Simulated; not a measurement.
# How much does Ti in Al(100), 2x2 scatter?

How strong a scatterer is Ti in Al(100), 2x2, and does relaxation matter?

Method: plane-wave DFT, PBE, PAW files; ballistic transport by layer matching (Landauer), zero bias; PAW set soft_1, in the first sound run; inputs show where later runs differ.

Report form: the programs' logs are mostly left out.

**1. Set-up**

The cell holds 48 atoms: 47 Al and 1 Ti. Cell: a = 5.725 Å, b = 5.725 Å, c = 24.288 Å, α = 90.0°, β = 90.0°, γ = 90.0°. It derives from Al. Regions: lead, 24 atoms (24 Al); scattering region, 24 atoms (23 Al and 1 Ti). The structure is stacked along c, and the current runs across the ab planes.

**2. Transmission at ideal sites**

The defect sits in one plane of the supercell, all atoms on ideal sites; the layers about the cell's end are the lead. The mesh across the current, 10×10, is finer than the density's, because channels open and close sharply across the zone. Energies from -0.1 to 0.1 eV in steps of 0.05 eV are too few for the program's thermal sum, so it prints no conductance; for a metal the transmission near the Fermi level serves, at a fraction of the cost.

The input, input.yaml:

```yaml
crystal:
  lattice:
    - [5.7246940741, 0.0, 0.0]
    - [0.0, 5.7246940741, 0.0]
    - [0.0, 0.0, 24.28782]
  atoms:
    - { symbol: Al, position: [0.0, 0.0, 0.0416666667] }
    - { symbol: Al, position: [0.0, 0.5, 0.0416666667] }
    - { symbol: Al, position: [0.5, 0.0, 0.0416666667] }
    - { symbol: Al, position: [0.5, 0.5, 0.0416666667] }
    - { symbol: Al, position: [0.25, 0.25, 0.125] }
    - { symbol: Al, position: [0.25, 0.75, 0.125] }
    - { symbol: Al, position: [0.75, 0.25, 0.125] }
    - { symbol: Al, position: [0.75, 0.75, 0.125] }
[... 36 atom lines left out ...]
    - { symbol: Al, position: [0.25, 0.25, 0.9583333333] }
    - { symbol: Al, position: [0.25, 0.75, 0.9583333333] }
    - { symbol: Al, position: [0.75, 0.25, 0.9583333333] }
    - { symbol: Al, position: [0.75, 0.75, 0.9583333333] }
kpoints:
  mp_grid: { grid: [4, 4, 1] }
hamiltonian:
  xc: pbe
  pseudopotentials: { kind: paw, paw: { folder: soft_1 } }
scf:
  occupations: { method: fermi_dirac, width: 0.1 }
output:
  transmission: { leads: [[0, 4]], kmesh: [10, 10], e_range: [-0.1, 0.1], de: 0.05 }
  write_potential: true
  write_density: true
  volumetric_format: npy
  elf: true
```

The run is started by

```console
> dft run input.yaml --threads 4 --pin off --max-ram 15360MiB --backend cpu --events-out ev --progress --plain --runs-dir out
```

The job ended after 3.9 min (4 threads of Intel Xeon Platinum 8488C (Sapphire Rapids), shared host; peak memory 2.6 GiB).

This run has no spin polarisation although its electron count is odd.

Numbers from this step:

| Quantity | Value |
| --- | --- |
| free energy | -27763.5827 eV |
| energy at zero smearing | -27763.2076 eV |
| Fermi energy | 7.918 eV |
| cell area | 32.77 Å² |
| transmission per spin nearest the Fermi level | 3.999 |
| open channels per spin nearest the Fermi level | 6.13 |
| step of the lead's potential | 14.3 meV |

Per spin. Transmission, zone mean against energy, zero at the Fermi level:

| energy (eV) | transmission, zone mean |
| --- | --- |
| -0.1000 | 4.10 |
| -0.0500 | 4.06 |
| 0.0000 | 4.00 |
| 0.0500 | 4.15 |
| 0.1000 | 4.15 |

Per spin. Table of open channels, zone mean, lead by energy, zero at the Fermi level:

| energy (eV) | open channels, zone mean, lead |
| --- | --- |
| -0.1000 | 6.21 |
| -0.0500 | 6.29 |
| 0.0000 | 6.13 |
| 0.0500 | 6.37 |
| 0.1000 | 6.45 |

Transmission over k1 and k2. At 0.0000 eV from the Fermi level.

Values, 10 rows by 10 columns:
```
2.71 2.92 2.99 3.73 3.68 3.61 3.68 3.73 2.99 2.92
3.80 2.99 4.29 4.43 4.07 4.29 4.07 4.43 4.29 2.99
5.17 3.73 4.43 4.78 3.69 4.58 3.69 4.78 4.43 3.73
5.19 3.68 4.07 3.69 5.48 3.56 5.48 3.69 4.07 3.68
5.17 3.61 4.29 4.58 3.56 5.79 3.56 4.58 4.29 3.61
5.19 3.68 4.07 3.69 5.48 3.56 5.48 3.69 4.07 3.68
5.17 3.73 4.43 4.78 3.69 4.58 3.69 4.78 4.43 3.73
3.80 2.99 4.29 4.43 4.07 4.29 4.07 4.43 4.29 2.99
2.71 2.92 2.99 3.73 3.68 3.61 3.68 3.73 2.99 2.92
1.41 2.71 3.80 5.17 5.19 5.17 5.19 5.17 3.80 2.71
```
Columns: k1 (b1) from -0.5 to 0.4; rows upwards: k2 (b2) from -0.5 to 0.4.

Open channels over k1 and k2. At 0.0000 eV from the Fermi level.

Ten even steps from '0' (4.00) to '9' (9.00):
```
0404444404
4046444640
8464282464
8442929244
8448292844
8442929244
8464282464
4046444640
0404444404
0048888840
```
Columns: k1 (b1) from -0.5 to 0.4; rows upwards: k2 (b2) from -0.5 to 0.4.

Valence density in the ca plane at fractional y = 0.000, with atoms of Al and Ti within 0.2 Å of it. It is the smooth field of the valence electrons, not physical close to the nuclei.

Ten steps, logarithmic in the rise over the least value, from '0' (0 e/Å³) to '9' (11 e/Å³), each cell a mean:
```
11001111011110001111112689841111111000111011
11111111111111111111111366521111111111111111
11111111111111111111111122211111111111111111
11111111111111111111111111111111111111111111
11111111111111111111111111111111111111111111
11111111111111111111111111111111111111111111
11001111011110011110011100011100111000111011
11000111001110001110011100011100111000111001
11101111111111011111111110111111111101111111
11111111111111111111111111111111111111111111
11111111111111111111111111111111111111111111
11111111111111111111111112111111111111111111
11111111111111111111111244321111111111111111
11101111111111011111112578731111111101111111
11000111001110001110112699851111111000111001
```
Columns run along c (16.0 Å, from fractional 0.17 to 0.83 of the cell), rows up along a (5.7 Å). Atoms in or near the plane, at fractional coordinates: Al at (0.21, 0.00), Al at (0.21, 0.50), Al at (0.38, 0.00), Al at (0.38, 0.50), Ti at (0.54, 0.00), Al at (0.54, 0.50), Al at (0.71, 0.00), Al at (0.71, 0.50).

Electrostatic potential energy in the ca plane at fractional y = 0.000, with atoms of Al and Ti within 0.2 Å of it. With pseudopotentials it is smooth inside the atoms' cores, unlike the true potential.

Ten even steps from '0' (-10 eV) to '9' (11 eV), each cell a mean:
```
51683279998506832799984000016999851683179998
73111589998731115899986200047899873111588998
87556888888875568888888754678888887656888888
98778898888988788888889877889888898878898888
87556888888875568888888755688888887556888888
72111589998731115889987311158899873111588998
51683279998506832799985168327999851584179998
41894179998418941799985189516999851795169998
61341389998613413799986134137999862241379998
85224788888852247888888532478888885323688888
88777888888887778888889877789888888777888888
88777888888887778888888876789888888777888888
85224788888852247888887511268888885323688888
61341379998613413799985000027999861241379998
41894179998419941799984000006999851896169998
```
Columns run along c (16.0 Å, from fractional 0.17 to 0.83 of the cell; values clipped at the 3rd and 97th percentile), rows up along a (5.7 Å). Atoms in or near the plane, at fractional coordinates: Al at (0.21, 0.00), Al at (0.21, 0.50), Al at (0.38, 0.00), Al at (0.38, 0.50), Ti at (0.54, 0.00), Al at (0.54, 0.50), Al at (0.71, 0.00), Al at (0.71, 0.50).

ELF in the ca plane at fractional y = 0.000, with atoms of Al and Ti within 0.2 Å of it. It is the smooth field of the valence electrons, not physical close to the nuclei.

Ten even steps from '0' (0.06) to '9' (0.72), each cell a mean:
```
63001663235730015543421699941343463000564224
87436875456774467655641267512565577535875556
88888877777788888767875211136887678888877777
88888878888778888777888755678887778888778888
88888877777888888766788998998766678888877777
87436875456774368754468854687544577435875456
73011663235730115642246301155322564010564234
62140563224621405632235205045322463050463224
75103764345751137643357621376433576202775335
88768876667887788755678987998655678767876666
88888878887788888777888887888877778888878887
88888877887788888777887422357887778888778887
88768876667787788766763134214776678777876666
75103764345751036644531499821454565102775335
62140553224621404533311798940233452050464224
```
Columns run along c (16.0 Å, from fractional 0.17 to 0.83 of the cell), rows up along a (5.7 Å). Atoms in or near the plane, at fractional coordinates: Al at (0.21, 0.00), Al at (0.21, 0.50), Al at (0.38, 0.00), Al at (0.38, 0.50), Ti at (0.54, 0.00), Al at (0.54, 0.50), Al at (0.71, 0.00), Al at (0.71, 0.50).

Over the solved energies the transmission per spin lies between 4.00 and 4.15, out of 6.29 channels of the lead on average (up to 6.45).

**3. Resistance at ideal sites**

This step: plane-wave DFT, PBE, PAW files; ballistic transport by layer matching (Landauer), zero bias; area resistance of the defect plane and resistivity an atomic per cent; PAW set soft_1.

Numbers from this step:

```
area resistance                                                                                 : 0.3642 fΩ m²
T over the leads' mean channel count                                                            : 0.6496
resistivity per at.% scaled from this dense plane, with the factor 3/4 for isotropic scattering : 5.399 µΩ cm
```

Averaged over the energies near the Fermi level, 65.0 % of the channels pass, which makes 0.364 fΩ m².

By hand, with T and the leads' channels N averaged over the energies near the Fermi level: RA = A (h/2e²)(1/T − 1/N) = 32.77×10⁻²⁰ m² × 12 906 Ω × (1/4.069 − 1/6.263) = 0.364 fΩ m². Per atomic per cent: RA × A / V_atom × 0.01 × 3/4 = 5.40 µΩ cm, with the host's V_atom = 16.58 Å³.

**4. Relaxing the neighbours**

The neighbours of the defect are let go while the lead's layers stay on their sites, since a lead must repeat to 0.01 Å.

This step: plane-wave DFT, PBE, PAW files; relaxation with the lead's layers held; PAW set soft_1.

Changes to input.yaml since step 2:

```diff
@@ -61,7 +61,6 @@
   occupations: { method: fermi_dirac, width: 0.1 }
-output:
-  transmission: { leads: [[0, 4]], kmesh: [10, 10], e_range: [-0.1, 0.1], de: 0.05 }
-  write_potential: true
-  write_density: true
-  volumetric_format: npy
-  elf: true
+relax:
+  f_tol: 0.03
+  max_steps: 40
+  constraints:
+    - { sites: [0, 1, 2, 3, 4, 5, 6, 7, 8, 9, 10, 11, 36, 37, 38, 39, 40, 41, 42, 43, 44, 45, 46, 47] }
```

Elapsed: 20 s, on 4 threads; peak memory 2 GiB.

Step by step:

| step | energy less that of the first step (eV) | largest force component (eV/Å) |
| --- | --- | --- |
| 1 | 0.0000 | 0.0754 |
| 2 | -0.0059 | 0.0237 |

The atoms that moved most (Å):

| atom | dx | dy | dz | length |
| --- | --- | --- | --- | --- |
| Al21 | -0.004 | -0.004 | 0.028 | 0.028 |
| Al22 | -0.004 | 0.004 | 0.028 | 0.028 |
| Al23 | 0.004 | -0.004 | 0.028 | 0.028 |
| Al24 | 0.004 | 0.004 | 0.028 | 0.028 |
| Al17 | 0.000 | 0.000 | 0.021 | 0.021 |
| Al18 | 0.000 | 0.000 | 0.019 | 0.019 |
| Al19 | 0.000 | 0.000 | 0.019 | 0.019 |
| Al13 | -0.006 | -0.006 | 0.014 | 0.017 |

This step gave:

```yaml
free_energy: -27763.5868 eV
energy_at_zero_smearing: -27763.2113 eV
fermi_energy: 7.917 eV
```

The largest force component on a free atom ends at 0.024 eV/Å, under the tolerance of 0.03, after 2 steps.

**5. Transmission after relaxation, relaxed yes**

The transmission is solved again on the relaxed atoms.

This step: plane-wave DFT, PBE, PAW files; ballistic transport by layer matching (Landauer), zero bias; PAW set soft_1.

The input, input.yaml:

```yaml
crystal:
  lattice:
    - [5.7246940741, 0.0, 0.0]
    - [0.0, 5.7246940741, 0.0]
    - [0.0, 0.0, 24.28782]
  atoms:
    - { symbol: Al, position: [0.0, 0.0, 0.0416666667] }
    - { symbol: Al, position: [0.0, 0.5, 0.0416666667] }
    - { symbol: Al, position: [0.5, 0.0, 0.0416666667] }
    - { symbol: Al, position: [0.5, 0.5, 0.0416666667] }
    - { symbol: Al, position: [0.25, 0.25, 0.125] }
    - { symbol: Al, position: [0.25, 0.75, 0.125] }
    - { symbol: Al, position: [0.75, 0.25, 0.125] }
    - { symbol: Al, position: [0.75, 0.75, 0.125] }
[... 36 atom lines left out ...]
    - { symbol: Al, position: [0.25, 0.25, 0.9583333333] }
    - { symbol: Al, position: [0.25, 0.75, 0.9583333333] }
    - { symbol: Al, position: [0.75, 0.25, 0.9583333333] }
    - { symbol: Al, position: [0.75, 0.75, 0.9583333333] }
kpoints:
  mp_grid: { grid: [4, 4, 1] }
hamiltonian:
  xc: pbe
  pseudopotentials: { kind: paw, paw: { folder: soft_1 } }
scf:
  occupations: { method: fermi_dirac, width: 0.1 }
output:
  transmission: { leads: [[0, 4]], kmesh: [8, 8], e_range: [-0.05, 0.05], de: 0.05 }
  write_potential: true
  write_density: true
  volumetric_format: npy
```

Run time: 3 min. Hardware: 4 threads; peak memory 2 GiB.

Numbers from this step:

| Item | Value |
| --- | --- |
| free energy | -27763.5887 eV |
| energy at zero smearing | -27763.2132 eV |
| transmission per spin nearest the Fermi level | 4.144 |
| open channels per spin nearest the Fermi level | 6.266 |
| step of the lead's potential | 23.5 meV |

Per spin. Table of transmission, zone mean by energy, zero at the Fermi level:

| energy (eV) | transmission, zone mean |
| --- | --- |
| -0.0500 | 4.18 |
| 0.0000 | 4.14 |
| 0.0500 | 3.92 |

Transmission over k1 and k2. At 0.0000 eV from the Fermi level.

Ten even steps from '0' (1.42) to '9' (5.83):
```
35455545
84755574
85589855
85599955
85589855
84755574
35455545
03888883
```
Columns: k1 (b1) from -0.5 to 0.375; rows upwards: k2 (b2) from -0.5 to 0.375.

Over the solved energies the transmission per spin lies between 3.92 and 4.18, out of 6.16 channels of the lead on average (up to 6.27).

**6. Resistance after relaxation**

This step: plane-wave DFT, PBE, PAW files; ballistic transport by layer matching (Landauer), zero bias; area resistance of the defect plane and resistivity an atomic per cent; PAW set soft_1.

Numbers from this step:

```yaml
area_resistance: 0.3499 fΩ m²
t_over_the_leads_mean_channel_count: 0.6624
resistivity_per_at_scaled_from_this_dense_plane_with_the_factor_3_over_4_for_isotropic_scattering: 5.187 µΩ cm
```

Averaged over the energies near the Fermi level, 66.2 % of the channels pass, which makes 0.350 fΩ m², against 0.364 on ideal sites.

**7. Results**

```yaml
share_of_channels_that_pass_rigid: 0.650
area_resistance_rigid: 0.364 fΩ m²
resistivity_per_at_from_the_area_resistance_times_3_over_4_rigid: 5.40 µΩ cm
share_of_channels_that_pass_relaxed: 0.662
area_resistance_relaxed: 0.350 fΩ m²
resistivity_per_at_from_the_area_resistance_times_3_over_4_relaxed: 5.19 µΩ cm
```

**Reading.** The plane of defects adds 0.35 fΩ m². Scaled to one atomic per cent that is 6.9 µΩ cm as it stands and 5.2 with the factor 3/4 for isotropic scattering on a spherical Fermi surface; with the reflection in place of the resistance taken as linear in the density it would be 3.4. These are rough estimates of the dilute value, not bounds. One Ti in each 2x2 cell reflects 34 % of the lead's channels. The relaxed cell differs by -3.9 % in resistance; between the two runs the lead's own channel count goes from 6.26 to 6.16, so sampling may have a part in it. The defects form a dense periodic sheet that scatters coherently, unlike a dilute random alloy. T and N are means over the solved energies nearest the Fermi level.

[Logs are printed without paths, hosts, clocks, repeated set-up lines and the standing remarks that a program may print on its own settings, such as how far it seeks lower states.]

[Hosts, paths, dates, database ids (printed as entryN), source tags and the programs' standing remarks are cut or masked in the printed files.]
